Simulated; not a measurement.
# What other settings do to the phonons of (PbSe)1(SnTe)2 [001] superlattice, started as rocksalt type, part 2 of 2

Wanted: the effect of changed and faulty phonon settings on (PbSe)1(SnTe)2 [001] superlattice, started as rocksalt type.

DFT PBEsol, scalar-relativistic, plane waves, PAW.

So far. Step 2 (Zone-centre response): Before it was imposed, the acoustic sum rule was missed by 1.5e-4 eV/Å². Small misses are needed for a sound result but don't prove that mesh and cutoff are converged. The lowest optical mode is real, 14.2 cm⁻¹.

The structure was built from a prototype and need not be the compound's stable phase.

**4. Test: Fermi-Dirac smearing 0.025 eV**

The change under test: Fermi-Dirac smearing 0.025 eV. Smearing changes how the states near the Fermi level or the gap screen a displacement. Against the base run the input also has a 2×2×2 q mesh.

Input file input.yaml:

```yaml
crystal:
  lattice:
    - [3.1135444603, 3.1135444603, 0.0]
    - [-3.1135444603, 3.1135444603, 0.0]
    - [3.1135444603, 0.0, 9.3343376739]
  atoms:
    - { symbol: Pb, position: [0.0, 0.0, 0.0] }
    - { symbol: Se, position: [0.5, 0.5, 0.0] }
    - { symbol: Sn, position: [0.3401045489, 0.6598954511, 0.3197909022] }
    - { symbol: Sn, position: [0.6598954511, 0.3401045489, 0.6802090978] }
    - { symbol: Te, position: [0.8290708681, 0.1709291319, 0.3418582638] }
    - { symbol: Te, position: [0.1709291319, 0.8290708681, 0.6581417362] }
kpoints:
  mp_grid: { grid: [8, 8, 8] }
hamiltonian:
  xc: pbesol
scf:
  occupations: { method: fermi_dirac, width: 0.025 }
output:
  eigenvalues: true
phonons:
  method: dfpt
  qmesh: [2, 2, 2]
  temperatures: { t_max: 1000, t_step: 50 }
  qpath:
    path:
      - [[0.0, 0.0, 0.0], [0.5, 0.5, 0.0], [0.5, 0.5, 0.25], [0.5, 0.0, 0.5], [0.0, 0.0, 0.0], [0.0, 0.0, 0.5], [0.47218474, 0.0, 0.73609237]]
      - [[0.52781526, 0.0, 0.26390763], [0.0, 0.0, 0.0]]
      - [[0.5, 0.5, 0.0], [0.52781526, 0.47218474, 0.02781526]]
      - [[0.47218474, 0.47218474, 0.5], [0.0, 0.0, 0.5]]
    npoints: 10
```

The run is started by

```console
$ dft run input.yaml --threads 4 --pin off --max-ram 14336MiB --backend cpu --events-out ev --progress --plain --runs-dir out
```

Numbers of over 12 decimals in the logs are rounded to 6 here.

The program printed:

```text
Warning: phonons: the dynamical matrix that this run interpolates holds no multipole term above the dipole-dipole one, and a site of this crystal is no centre of inversion, so its interpolated transverse optical and acoustic branches and sound speeds can stay off near Gamma, and the density of states and the thermodynamics with them. What a run solves at a wave vector of phonons.qpoints, Gamma apart, where the deck admits one, is free of this, and under fd what a larger phonons.supercell samples
Warning: crystal.symmetry: narrowed to the stabiliser of the run's FFT grids — unitary ops 16 → 4. A phonons.method: dfpt run fills in the rows of the dynamical matrix that it does not solve by its symmetry operations, which is exact only for operations that map its FFT grids onto themselves: filled in by any other, the frequencies could depend on the order in which like atoms are typed, or, by more than the grids' own error, on where the crystal sits among the grids' points. Excluded: 12 operations. The run can therefore solve more perturbations, solve them on more k-points, or both, and cost more. [rest of the remark cut]
Engine: dft, aarch64-unknown-linux-gnu
Pseudopotentials: kind: paw
Pseudopotential: Pb, paw, valence charge 14, recommended cutoff 420 eV (normal), Pb.paw
Pseudopotential: Se, paw, valence charge 16, recommended cutoff 420 eV (normal), Se.paw
Pseudopotential: Sn, paw, valence charge 14, recommended cutoff 420 eV (normal), Sn.paw
Pseudopotential: Te, paw, valence charge 16, recommended cutoff 420 eV (normal), Te.paw
Functional definition: PBEsol
  exchange = pbesol_x
  correlation = pbesol_c
Crystal: 6 atoms, lattice volume = 180.977 Å³
Basis set: ecut = 420 eV, 3591 PW (Γ), exchange–correlation on 60×60×144 points (8 copies of the dense FFT grid, shifted against one another)
Bands: 54, of which v1, the nominal top of the filled ones, is band 45 counted from 1 (44 counted from 0)
Symmetry: 16 space group operations
k-points: 150 of 512 (irreducible under 4 space group operations)
Non-local potential: Pb, projectors of the file, l = 0: 2, l = 1: 2, l = 2: 2, l = 3: 2
Non-local potential: Se, projectors of the file, l = 0: 2, l = 1: 2, l = 2: 3, l = 3: 1
Non-local potential: Sn, projectors of the file, l = 0: 2, l = 1: 2, l = 2: 2, l = 3: 2
Non-local potential: Te, projectors of the file, l = 0: 2, l = 1: 2, l = 2: 2, l = 3: 2
PAW form: soft (Blöchl's): semilocal exchange-correlation on the pseudo side does not see the compensation charge
PAW frozen core: Pb, regenerated for the run's functional, and the local potential with it (the file was generated under x = pbe(κ = 0.804, μ = 0.219515), c = pbe(β = 0.066725))
PAW frozen core: Se, regenerated for the run's functional, and the local potential with it (the file was generated under x = pbe(κ = 0.804, μ = 0.219515), c = pbe(β = 0.066725))
[...]
Initial density: superposition of atomic densities (neutral atoms: chi_scale 0, normalization atom), corrected by the library's trained network
Initial wavefunctions: pseudopotential atomic-orbital guess
Functional: x = pbesol(κ = 0.804, μ = 0.123457), c = pbesol(β = 0.046)
SCF iter   1: F=—  HF=-42883.847632 eV  |F-HF|=—  |Δ(HF+E_count)|=         —  Δρ=2.68e-3  dr2=2.75e-2  ethr=1.77e-3  ⟨swp⟩=7.7  Hψ=33320  notcnv=0  defer=10
preconditioner: auto → Resta (q_TF=auto, 2.428 Å⁻¹)  ε∞=3.4  [insulator: Δε(μ)=0.147 eV  Ē_g=11.169 eV  σ=0.025 eV  W_gap=0.90  n_scr=50 (ndim 8)  ℏωp=17.5 eV  f_vac=0.011  D(μ)=0.15/eV (n_scr^D=0)  ε∞_Penn≈3.4]
SCF iter   2: F=—  HF=-42883.835906 eV  |F-HF|=—  |Δ(HF+E_count)|=   1.17e-2  Δρ=1.20e-3  dr2=2.56e-3  ethr=3.05e-5  ⟨swp⟩=2.8  Hψ=13222  notcnv=0  defer=390
SCF iter   3: F=—  HF=-42883.835094 eV  |F-HF|=—  |Δ(HF+E_count)|=   8.12e-4  Δρ=3.80e-4  dr2=4.27e-4  ethr=2.85e-6  ⟨swp⟩=2.1  Hψ=14407  notcnv=0  defer=390
SCF iter   4: F=—  HF=-42883.835065 eV  |F-HF|=—  |Δ(HF+E_count)|=   2.83e-5  Δρ=1.72e-4  dr2=5.79e-5  ethr=4.74e-7  ⟨swp⟩=2.0  Hψ=8943  notcnv=0  defer=390
SCF iter   5: F=—  HF=-42883.835080 eV  |F-HF|=—  |Δ(HF+E_count)|=   1.47e-5  Δρ=3.27e-5  dr2=5.27e-6  ethr=6.43e-8  ⟨swp⟩=2.0  Hψ=9610  notcnv=0  defer=390
SCF iter   6: F=—  HF=-42883.835079 eV  |F-HF|=—  |Δ(HF+E_count)|=   9.14e-7  Δρ=1.31e-5  dr2=4.25e-7  ethr=5.86e-9  ⟨swp⟩=2.0  Hψ=12211  notcnv=0  defer=390
SCF iter   7: F=—  HF=-42883.835079 eV  |F-HF|=—  |Δ(HF+E_count)|=   1.90e-7  Δρ=3.40e-6  dr2=2.27e-8  ethr=4.73e-10  ⟨swp⟩=2.0  Hψ=14462  notcnv=0  defer=390
SCF iter   8: F=—  HF=-42883.835079 eV  |F-HF|=—  |Δ(HF+E_count)|=   5.64e-9  Δρ=1.15e-6  dr2=2.71e-9  ethr=2.52e-11  ⟨swp⟩=2.0  Hψ=14465  notcnv=0  defer=390
SCF iter   9: F=—  HF=-42883.835079 eV  |F-HF|=—  |Δ(HF+E_count)|=   1.95e-9  Δρ=3.19e-7  dr2=1.83e-10  ethr=3.01e-12  ⟨swp⟩=2.0  Hψ=14462  notcnv=0  defer=390
SCF iter  10: F=—  HF=-42883.835079 eV  |F-HF|=—  |Δ(HF+E_count)|=  2.62e-10  Δρ=8.49e-8  dr2=1.43e-11  ethr=1.00e-12  ⟨swp⟩=2.0  Hψ=8633  notcnv=0  defer=390
[...]
SCF 1 converged in 11 iterations: F = -42883.835079 eV  dr2 = 1.71e-12
[...]
Symmetry: 4 space group operations
k-points: 150 of 512
[...]
eigensolver tolerance schedule: the retry pair's looser diagonalisation over-reported the residual by 86951.11 of it (diagonalisation noise at an unbounded share of the residual, at the tolerance the schedule requests for it); recorded, not acted on — ethr = c·dr2/N_el stays at c = 1.0e-1
[...]
SCF 2 converged in 8 iterations: F = -42883.835079 eV  dr2 = 1.43e-12
k-points: 260 of 512 (irreducible under 1 space group operation, time reversal used)
[...]
SCF 3 converged in 6 iterations: F = -42883.834940 eV  dr2 = 2.06e-11
NSCF: frozen V_eff on 260 k-points
NSCF: frozen V_eff on 59 k-points
[...]
DFPT response loops at q = (0, 0, 0) (fractional): preconditioner auto → Kerker (q_TF=auto, 2.428 Å⁻¹) (partly filled bands, converged f_vac=0.008); β = 1.00, the filter's whole step (`scf.mixing.beta` (0.50) is not read by the response loops under this deck's `scf.mixing.preconditioner`; to damp them name `kerker` or `kerker_dos`, under which they read `scf.mixing.beta`, and type it under 1.00, their step now; both keys bind the ground state too); Broyden in place of MSR1
NSCF: frozen V_eff on 300 k-points
DFPT response loops at q = (0, 0, -0.5) (fractional): mixed as the last ones told, above
```

Wall time 17 min (4 threads of Arm Neoverse V1, shared host); peak memory 3.7 GiB.

The run was cut off at the time limit after its SCF cycle had converged; no result of it is taken.

The program's message: “Warning: rende”

**5. Results**

```json
{"highest optical mode at the zone centre (no LO-TO term), base": "100 cm⁻¹", "lowest optical zone-centre mode, base": "14.2 cm⁻¹"}
```

With finite displacements in the unit cell alone the run was refused at the start: finite displacements without a supercell. With Fermi-Dirac smearing 0.025 eV the run was stopped at its time limit after 1006 s, which says nothing on the setting. An optical mode within 15 cm⁻¹ of zero is at the mercy of small errors in the force constants, and even its sign is uncertain. Spin-orbit coupling is left out, which can matter for the heavy elements here. The starting cell was built on a prototype and not taken from a measurement, so the phase need not exist. These are harmonic frequencies at zero temperature: anharmonic shifts, linewidths and thermal expansion are left out.

[Logs are printed without paths, hosts, clocks, repeated set-up lines and the standing remarks that a program may print on its own settings, such as how far it seeks lower states.]

[Hosts, paths, dates, database ids (printed as entryN), source tags and the programs' standing remarks are cut or masked in the printed files.]
